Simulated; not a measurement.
**Scatterers in a Pb chain started as a zigzag**

Aim: how strongly do single defects scatter electrons in this chain?

Method: DFT PBE, plane waves, PAW; relaxation of a chain's period, in the first sound run; inputs show where later runs differ.

## Step 1: Set-up

The cell holds 2 atoms: 2 Pb. Cell: a = 9.000 Å, b = 7.500 Å, c = 4.899 Å, α = 90.0°, β = 90.0°, γ = 90.0°. Vacuum lies along a and b. The structure's axis is c.

## Step 2: The relaxed wire

Band widths follow the bond lengths, so the chain is relaxed first. The atoms and the third cell vector are free; the box across stays fixed as vacuum. Moments are seeded so that a magnetic state can form if it lies lower. A Fermi-Dirac smearing is set since the result may be a metal. The pressure printed is a third of the stress's trace over the whole box, vacuum included; only the stress along the axis is relaxed.

Contents of input.yaml:

```yaml
crystal:
  lattice:
    - [9.0, 0.0, 0.0]
    - [0.0, 7.5, 0.0]
    - [0.0, 0.0, 4.8985932452]
  atoms:
    - { symbol: Pb, position: [0.427649216, 0.5, 0.0], spin: 0.5 }
    - { symbol: Pb, position: [0.572350784, 0.5, 0.5], spin: 0.5 }
magnetization:
  spin_polarized: true
kpoints:
  mp_grid: { grid: [1, 1, 17] }
scf:
  occupations: { method: fermi_dirac, width: 0.05 }
hamiltonian:
  xc: pbe
relax:
  cell: { fix: [a, b, alpha, beta, gamma] }
  max_steps: 60
```

Started as:

```
$ dft run input.yaml --threads 4 --pin off --max-ram 8192MiB --backend cpu --events-out ev --progress --plain --runs-dir out
```

Numbers of over 12 decimals in the logs are rounded to 6 here.

Output:

```text
Engine: dft, aarch64-unknown-linux-gnu
Pseudopotentials: kind: paw
Pseudopotential: Pb, paw, valence charge 14, recommended cutoff 420 eV (normal), Pb.paw
Functional definition: PBE
  parameter kappa = 0.804
  parameter beta = 0.066725
  exchange = pbe_x(kappa = kappa, mu = beta*pi^2/3)
  correlation = pbe_c(beta = beta)
Crystal: 2 atoms, lattice volume = 330.655 Å³
Basis set: ecut = 420 eV, 6439 PW (Γ), exchange–correlation on 128×108×72 points (8 copies of the dense FFT grid, shifted against one another)
Bands: 19, of which v1, the nominal top of the filled ones, is band 14 counted from 1 (13 counted from 0)
Symmetry: 8 space group operations
Space group: Pmma (ITA 51), of the structure as read, at distance tolerance 6.9e-5 Å
Magnetic group: BNS 51.289 (UNI 387), of the structure as read, at distance tolerance 6.9e-5 Å
k-points: 9 of 17
Non-local potential: Pb, projectors of the file, l = 0: 2, l = 1: 2, l = 2: 2, l = 3: 2
PAW form: soft (Blöchl's): semilocal exchange-correlation on the pseudo side does not see the compensation charge
PAW one-centre angular grid: Pb, 590 points (default); XC on 64 Gauss nodes
Initial density: superposition of atomic densities (neutral atoms: chi_scale 0, normalization atom)
Starting moments: Σ|m| = 1 μB on 2 of 2 sites
Initial wavefunctions: pseudopotential atomic-orbital guess
Functional: x = pbe(κ = 0.804, μ = 0.219515), c = pbe(β = 0.066725)
iter 1 solved again at ethr=1.31e-3 eV; its pass at ethr=3.10e-3 eV (dr2=3.65e-1 eV) is discarded
SCF iter   1: F=—  HF=-23810.609723 eV  |F-HF|=—  |Δ(HF+E_count)|=         —  Δρ=9.37e-3 (↑9.37e-3 ↓8.93e-3)  dr2=3.69e-1  dr2_m=2.10e-1  M=0.063 μB ∫|m|=0.064 μB  β_m=0.30  ethr=1.31e-3  ⟨swp⟩=1.0  Hψ=2595  notcnv=0
preconditioner: auto → Resta (q_TF=auto, 1.808 Å⁻¹)  ε∞=1.8  [insulator: Δε(μ)=0.127 eV  Ē_g=5.298 eV  σ=0.050 eV  W_gap=0.56  n_scr=34 (ndim 8)  ℏωp=4.8 eV  f_vac=0.612  D(μ)=1.22/eV (n_scr^D=2)  ε∞_Penn≈1.8  vacuum switching on, ρ_ref=2.0e-3 e/Å³]
spin=Collinear: Resta preconditioning applied to the charge; magnetization (m = ρ↑ − ρ↓) channel mixes plain (no charge-response kernel on spin).
SCF iter   2: F=—  HF=-23810.570279 eV  |F-HF|=—  |Δ(HF+E_count)|=   3.94e-2  Δρ=6.52e-3 (↑6.52e-3 ↓6.39e-3)  dr2=1.70e-1  dr2_m=1.05e-1  M=0.044 μB ∫|m|=0.045 μB  β_m=0.30  ethr=1.31e-3  ⟨swp⟩=2.0  Hψ=393  notcnv=0
SCF iter   3: F=—  HF=-23810.535572 eV  |F-HF|=—  |Δ(HF+E_count)|=   3.47e-2  Δρ=4.40e-3 (↑4.04e-3 ↓4.40e-3)  dr2=7.77e-3  dr2_m=5.25e-2  M=0.030 μB ∫|m|=0.031 μB  β_m=0.30  ethr=6.07e-4  ⟨swp⟩=3.8  Hψ=689  notcnv=0
SCF iter   4: F=—  HF=-23810.542550 eV  |F-HF|=—  |Δ(HF+E_count)|=   6.98e-3  Δρ=2.98e-3 (↑2.91e-3 ↓2.98e-3)  dr2=1.10e-3  dr2_m=2.62e-2  M=0.020 μB ∫|m|=0.022 μB  β_m=0.30  ethr=2.78e-5  ⟨swp⟩=2.0  Hψ=676  notcnv=0
SCF iter   5: F=—  HF=-23810.546192 eV  |F-HF|=—  |Δ(HF+E_count)|=   3.64e-3  Δρ=2.11e-3 (↑2.06e-3 ↓2.11e-3)  dr2=3.45e-4  dr2_m=1.30e-2  M=0.015 μB ∫|m|=0.016 μB  β_m=0.30  ethr=3.93e-6  ⟨swp⟩=2.4  Hψ=487  notcnv=0
SCF iter   6: F=—  HF=-23810.548076 eV  |F-HF|=—  |Δ(HF+E_count)|=   1.88e-3  Δρ=1.48e-3 (↑1.48e-3 ↓1.45e-3)  dr2=6.65e-6  dr2_m=6.50e-3  M=0.011 μB ∫|m|=0.012 μB  β_m=0.30  ethr=1.23e-6  ⟨swp⟩=2.3  Hψ=484  notcnv=0
SCF iter   7: F=—  HF=-23810.549013 eV  |F-HF|=—  |Δ(HF+E_count)|=   9.38e-4  Δρ=1.04e-3 (↑1.04e-3 ↓1.03e-3)  dr2=2.17e-6  dr2_m=3.25e-3  M=0.008 μB ∫|m|=0.009 μB  β_m=0.30  ethr=2.38e-8  ⟨swp⟩=2.6  Hψ=633  notcnv=0
Mixer restart at iter 7: flushing history
spin-set hold released at iteration 7 (site moments contracting): the magnetisation degrees of freedom join the quasi-Newton model from the next iteration; the mixer history was flushed
SCF iter   8: F=—  HF=-23810.549494 eV  |F-HF|=—  |Δ(HF+E_count)|=   4.81e-4  Δρ=7.35e-4 (↑7.35e-4 ↓7.27e-4)  dr2=1.14e-6  dr2_m=1.62e-3  M=0.006 μB ∫|m|=0.007 μB  β_m=0.65  ethr=7.74e-9  ⟨swp⟩=2.5  Hψ=636  notcnv=0
SCF iter   9: F=—  HF=-23810.549996 eV  |F-HF|=—  |Δ(HF+E_count)|=   5.02e-4  Δρ=1.10e-5 (↑1.10e-5 ↓1.04e-5)  dr2=1.91e-8  dr2_m=3.42e-7  M=0.001 μB ∫|m|=0.001 μB  β_m=0.82  ethr=4.08e-9  ⟨swp⟩=3.1  Hψ=667  notcnv=0
SCF iter  10: F=—  HF=-23810.549995 eV  |F-HF|=—  |Δ(HF+E_count)|=   5.15e-7  Δρ=3.91e-6 (↑3.91e-6 ↓3.65e-6)  dr2=2.21e-9  dr2_m=4.29e-8  M=0.000 μB ∫|m|=0.000 μB  β_m=0.91  ethr=6.81e-11  ⟨swp⟩=5.0  Hψ=1202  notcnv=0
SCF iter  11: F=—  HF=-23810.549996 eV  |F-HF|=—  |Δ(HF+E_count)|=   1.75e-7  Δρ=3.80e-7 (↑3.77e-7 ↓3.80e-7)  dr2=1.86e-9  dr2_m=1.78e-10  M=0.000 μB ∫|m|=0.000 μB  β_m=0.85  ethr=7.90e-12  ⟨swp⟩=4.0  Hψ=994  notcnv=0
SCF iter  12: F=—  HF=-23810.549996 eV  |F-HF|=—  |Δ(HF+E_count)|=  2.26e-10  Δρ=1.24e-7 (↑1.24e-7 ↓1.24e-7)  dr2=1.17e-10  dr2_m=3.01e-11  M=0.000 μB ∫|m|=0.000 μB  β_m=0.84  ethr=6.65e-12  ⟨swp⟩=3.0  Hψ=917  notcnv=0
SCF iter  13: F=-23810.549996 eV  HF=-23810.549996 eV  |F-HF|=3.64e-12  |Δ(HF+E_count)|=  1.09e-10  Δρ=2.88e-8 (↑2.82e-8 ↓2.88e-8)  dr2=4.08e-12  dr2_m=2.00e-12  M=0.000 μB ∫|m|=0.000 μB  ethr=1.00e-12  ⟨swp⟩=2.0  Hψ=666  notcnv=0
WARN: the starting moments were not kept: the SCF closed with an absolute magnetisation of 2.4e-6 μB, where they sum to 1 μB in size (2 sites). That is at most 0.1 of that sum. Measured as dr2_m measures the in/out step, that magnetisation stands 2.5e-13 eV from none, at or under the dr2_threshold of 1.0e-7 eV: it is no larger than a step whose dr2_m would equal this threshold. The system may hold no moment; this SCF [...]
SCF 1 converged in 13 iterations: F = -23810.549996 eV  dr2 = 4.08e-12
  greatest PAW one-centre occupation: 0.978 electrons in one spin orbital (limit 2), on the Pb atom at site 1 (counted from 0), in its partial waves of l = 2
relax step   1: F+E_penalty+E_count = -23810.54999558 eV  Δ(F+E_penalty+E_count) = +0.000e0 eV  max|allowed force component| = 9.865e-1 eV/Å  Δτ_max = 0.0000 Å  P = +0.755 GPa  Ω = 330.655 Å³  fix = [a, b, alpha, beta, gamma]  reactions: a +0.693, b +0.286 GPa  (13 SCF iters, dr2 threshold 1.00e-7 eV, accepted)
Crystal: 2 atoms, lattice volume = 331.020 Å³
Basis set: ecut = 420 eV, 6471 PW (Γ), exchange–correlation on 128×108×72 points (8 copies of the dense FFT grid, shifted against one another)
Initial density: handed on by an earlier stage of this run
Starting moments: Σ|m| = 1 μB on 2 of 2 sites; this step starts from the density that it was given
Initial wavefunctions: those handed on with the density
iter 1 solved again at ethr=9.61e-5 eV; its pass at ethr=3.10e-3 eV (dr2=2.69e-2 eV) is discarded
[...]
SCF iter   4: F=—  HF=-23810.676074 eV  |F-HF|=—  |Δ(HF+E_count)|=   1.77e-5  Δρ=2.29e-5 (↑1.80e-5 ↓2.29e-5)  dr2=8.10e-6  dr2_m=1.47e-7  M=-0.000 μB ∫|m|=0.000 μB  β_m=0.76  ethr=1.14e-7  ⟨swp⟩=2.5  Hψ=606  notcnv=0
iter 5 did not close the SCF: its close was put off for a magnetic moment that had not settled (scf_convergence_deferred on its scf_iter line)
SCF iter   5: F=-23810.676076 eV  HF=-23810.676076 eV  |F-HF|=1.19e-7  |Δ(HF+E_count)|=   1.25e-6  Δρ=5.43e-6 (↑5.43e-6 ↓3.65e-6)  dr2=1.76e-7  dr2_m=3.40e-8  M=-0.000 μB ∫|m|=0.000 μB  β_m=0.84  ethr=7.14e-10  ⟨swp⟩=3.6  Hψ=1498  notcnv=0
iter 6 did not close the SCF: its close was put off for a magnetic moment that had not settled (scf_convergence_deferred on its scf_iter line)
SCF iter   6: F=-23810.676076 eV  HF=-23810.676076 eV  |F-HF|=4.93e-9  |Δ(HF+E_count)|=   1.50e-7  Δρ=1.50e-6 (↑1.20e-6 ↓1.50e-6)  dr2=1.49e-8  dr2_m=2.66e-9  M=-0.000 μB ∫|m|=0.000 μB  β_m=0.86  ethr=6.28e-10  ⟨swp⟩=2.0  Hψ=1202  notcnv=0
iter 7 did not close the SCF: its close was put off for a magnetic moment that had not settled (scf_convergence_deferred on its scf_iter line)
SCF iter   7: F=-23810.676076 eV  HF=-23810.676076 eV  |F-HF|=1.06e-10  |Δ(HF+E_count)|=   1.14e-8  Δρ=4.79e-7 (↑4.24e-7 ↓4.79e-7)  dr2=2.04e-9  dr2_m=1.26e-10  M=-0.000 μB ∫|m|=0.000 μB  β_m=0.81  ethr=5.31e-11  ⟨swp⟩=1.6  Hψ=1030  notcnv=0
SCF iter   8: F=-23810.676076 eV  HF=-23810.676076 eV  |F-HF|=1.09e-10  |Δ(HF+E_count)|=  6.40e-10  Δρ=9.26e-8 (↑9.26e-8 ↓8.39e-8)  dr2=8.71e-11  dr2_m=8.17e-12  M=-0.000 μB ∫|m|=0.000 μB  ethr=7.28e-12  ⟨swp⟩=1.0  Hψ=1011  notcnv=0
the starting moments were not kept: the SCF closed with an absolute magnetisation of 7.3e-6 μB, where they sum to 1 μB in size (2 sites). That is at most 0.1 of that sum. Measured as dr2_m measures the in/out step, that magnetisation stands 2.2e-12 eV from none, at or under the dr2_threshold of 2.0e-7 eV: it is no larger than a step whose dr2_m would equal this threshold.
SCF 3 converged in 8 iterations: F = -23810.676076 eV  dr2 = 8.71e-11
relax step   3: F+E_penalty+E_count = -23810.67607585 eV  Δ(F+E_penalty+E_count) = -2.392e-2 eV  max|allowed force component| = 1.498e-2 eV/Å  Δτ_max = 0.0580 Å  P = +0.083 GPa  Ω = 331.336 Å³  energy of the carried Pulay correction = -1.785e-5 eV  fix = [a, b, alpha, beta, gamma]  reactions: a +0.076, b +0.271 GPa  (8 SCF iters, dr2 threshold 2.00e-7 eV, accepted)
[...]
relax step   4: F+E_penalty+E_count = -23810.67647040 eV  Δ(F+E_penalty+E_count) = -3.945e-4 eV  max|allowed force component| = 1.380e-3 eV/Å  Δτ_max = 0.0006 Å  P = +0.105 GPa  Ω = 330.493 Å³  energy of the carried Pulay correction = +4.255e-6 eV  fix = [a, b, alpha, beta, gamma]  reactions: a +0.088, b +0.272 GPa  (6 SCF iters, dr2 threshold 2.46e-8 eV, accepted)
Initial wavefunctions: pseudopotential atomic-orbital guess (no wavefunctions were taken with the density)
iter 1 solved again at ethr=1.12e-7 eV; its pass at ethr=3.10e-3 eV (dr2=3.15e-5 eV) is discarded
SCF iter   1: F=—  HF=-23810.676478 eV  |F-HF|=—  |Δ(HF+E_count)|=         —  Δρ=2.74e-7 (↑2.67e-7 ↓2.74e-7)  dr2=4.40e-10  dr2_m=9.82e-12  M=0.000 μB ∫|m|=0.000 μB  β_m=0.30  ethr=1.12e-7  ⟨swp⟩=3.4  Hψ=3062  notcnv=0
eigensolver tolerance schedule: the retry pair's looser diagonalisation over-reported the residual by 71612.53 of it (diagonalisation noise at an unbounded share of the residual, at the tolerance the schedule requests for it); recorded, not acted on — ethr = c·dr2/N_el stays at c = 1.0e-1
preconditioner: auto → LDOS  [metal: Δε(μ)=0.090 eV  Ē_g=15.763 eV  σ=0.050 eV  W_gap=0.42  n_scr=34 (ndim 8)  ℏωp=10.8 eV  f_vac=0.633  D(μ)=2.09/eV (n_scr^D=4)]
spin=Collinear: LDOS preconditioning applied to the charge; magnetization (m = ρ↑ − ρ↓) channel mixes plain (no charge-response kernel on spin).
SCF iter   2: F=—  HF=-23810.676467 eV  |F-HF|=—  |Δ(HF+E_count)|=   1.04e-5  Δρ=1.52e-7 (↑1.34e-7 ↓1.52e-7)  dr2=1.55e-10  dr2_m=5.53e-12  M=0.000 μB ∫|m|=0.000 μB  β_m=0.29  ethr=1.57e-12  ⟨swp⟩=4.0  Hψ=1112  notcnv=0
SCF iter   3: F=—  HF=-23810.676467 eV  |F-HF|=—  |Δ(HF+E_count)|=  4.73e-11  Δρ=1.20e-7 (↑1.05e-7 ↓1.20e-7)  dr2=9.13e-11  dr2_m=3.57e-12  M=0.000 μB ∫|m|=0.000 μB  β_m=0.65  ethr=1.00e-12  ⟨swp⟩=1.0  Hψ=342  notcnv=0
SCF iter   4: F=-23810.676467 eV  HF=-23810.676467 eV  |F-HF|=3.64e-12  |Δ(HF+E_count)|=  1.46e-10  Δρ=2.25e-8 (↑2.23e-8 ↓2.25e-8)  dr2=4.10e-12  dr2_m=9.09e-14  M=0.000 μB ∫|m|=0.000 μB  ethr=1.00e-12  ⟨swp⟩=4.0  Hψ=1668  notcnv=0
the starting moments were not kept: the SCF closed with an absolute magnetisation of 1.2e-6 μB, where they sum to 1 μB in size (2 sites). That is at most 0.1 of that sum. Measured as dr2_m measures the in/out step, that magnetisation stands 5.3e-14 eV from none, at or under the dr2_threshold of 2.0e-11 eV: it is no larger than a step whose dr2_m would equal this threshold.
SCF 5 converged in 4 iterations: F = -23810.676467 eV  dr2 = 4.10e-12
relax step   5: F+E_penalty+E_count = -23810.67646741 eV  Δ(F+E_penalty+E_count) = +2.992e-6 eV  max|allowed force component| = 1.381e-3 eV/Å  Δτ_max = 0.0000 Å  P = +0.105 GPa  Ω = 330.493 Å³  fix = [a, b, alpha, beta, gamma]  reactions: a +0.088, b +0.272 GPa  stress off target by 4.54e-2 GPa on what of the cell is left free  SCF on the basis re-selected at this cell (its energy is not comparable with the rows above)  (4 SCF iters)
basis re-selected at this cell: Δ(F+E_penalty+E_count) = +2.992e-6 eV, ΔP = -0.000 GPa vs the last step (what re-selecting the basis moved, of the pressure what is left beyond the Pulay correction that the steps carried, after the strain that the cell walked since its last selection, with what the two solves' SCF thresholds leave and, on support functions, any second-order correction that the steps lacked; it is no m [...]
SCF converged after 4 iterations
Magnetization: 0.0000 μB (14.0000 up, 14.0000 down)
Absolute magnetization: 0.0000 μB (∫|ρ↑−ρ↓|, with the PAW one-centre terms)
Spin contamination: 0.0000 ħ² per cell (⟨S²⟩ above its minimum at these occupations)
Per-site moments (μB) at R_I (Å): [(1.3392993175149202e-7, 1.200270), (1.3392993173453612e-7, 1.200270)]
Free energy (F): -23810.676467 eV
Harris-Foulkes:  -23810.676467 eV  (|F-HF|=3.64e-12)
Internal energy: -23810.660273 eV  (E = F + TS)
E sigma→0 (E₀):  -23810.668370 eV
Entropy (-TS):   -0.016194 eV (-8.097 meV/atom)
Fermi energy:    -1.215685 eV
--- Per-component energies (eV) ---
  E_band       = -404.508142
  E_kinetic    = 577.177689
  E_local      = -5302.962449  (includes V_loc(G=0)·N_el)
  E_nonlocal   = 699.108408
  E_hartree    = 2277.741279
  E_xc         = -438.304152
  E_vxc        = -260.567515  (∫ρ·V_xc dr)
  E_paw        = -20813.009498  (= ΣΔE_a)
  E_vpaw       = -672.746965  (= ΣTr[D̂ρ^β])
  E_aug_tail   = 0.000098  (compensation charges beyond the density's cutoff)
  E_ewald      = -810.411648
  E_smearing   = -0.016194  (= −TS)
  E_closure    = 0.000000  (closes the sum)
  Σ components = -23810.676467   (vs F -23810.676467, Δ=0.00e0)
--- Forces (eV/Å), atoms counted from 1 ---
  atom   1  Pb    -0.00138071     0.00000000    -0.00000000
  atom   2  Pb     0.00138071    -0.00000000     0.00000000
  max |Σ_I F_I| component: 2.17e-19 eV/Å
--- Stress (GPa, compression-positive) ---
        0.088299       0.000000      -0.000000
        0.000000       0.271788       0.000000
       -0.000000       0.000000      -0.045402
  P = ⅓ Tr σ = 0.1049 GPa (1.049 kbar)
--- Relaxed structure (4 steps of the walk, 4 accepted, 1 SCFs on fresh bases) ---
  F+E_penalty+E_count = -23810.67646741 eV   max|allowed force component| = 1.381e-3 eV/Å   (the final SCF, on the basis selected at the relaxed cell)
  cell:  # Å, volume = 330.4930 Å³
    - [9.0, 0, 0]
    - [0, 7.5, 0]
    - [0, 0, 4.896192]
  atoms:
    - { symbol: Pb, position: [0.412627, 0.500000, 0] }
    - { symbol: Pb, position: [0.587373, 0.500000, 0.500000] }
```

The job ended after 21 s (4 threads of Arm Neoverse N1, shared host; peak memory 0.67 GiB; 76 s of CPU time).

The steps of the relaxation:

```tsv
step	energy less that of the first step (eV)	largest force component (eV/Å)	pressure (GPa)	volume (Å³)
1	0.0000	0.9865	0.75	330.66
2	-0.1022	0.4083	-0.15	331.02
3	-0.1261	0.0150	0.08	331.34
4	-0.1265	0.0014	0.11	330.49
5*	-0.1265	0.0014	0.10	330.49
```

Relaxation steps marked * repeat the geometry before them on a plane-wave basis chosen anew for their cell, so energy and pressure can jump there.

Forces are held to the 8 operations that the run works with; a distortion that breaks them can't arise in this run.

```tsv
cell as run	before	after	change
c (Å)	4.899	4.896	-0.0 %
```

The atoms that moved most (Å, along periodic axes as changes of fractional coordinates times the final cell, across vacuum about the mean position):

```tsv
atom	dx	dy	dz	length
Pb1	-0.135	0.000	0.000	0.135
Pb2	0.135	0.000	0.000	0.135
```

The relaxed structure:

```xyz
2
Lattice="9.0000 0.0000 0.0000 0.0000 7.5000 0.0000 0.0000 0.0000 4.8962" Properties=species:S:1:pos:R:3
Pb    3.7136    3.7500    0.0000
Pb    5.2864    3.7500    2.4481
```

This step gave:

```yaml
energy_at_zero_smearing: -23810.6684 eV
cell_length_along_the_wire: 4.896 Å
```

The cell's length comes to 4.896 Å with no moment.

[end of part 1 of 5]

[Logs are printed without paths, hosts, clocks, repeated set-up lines and the standing remarks that a program may print on its own settings, such as how far it seeks lower states.]

[Hosts, paths, dates, database ids (printed as entryN), source tags and the programs' standing remarks are cut or masked in the printed files.]
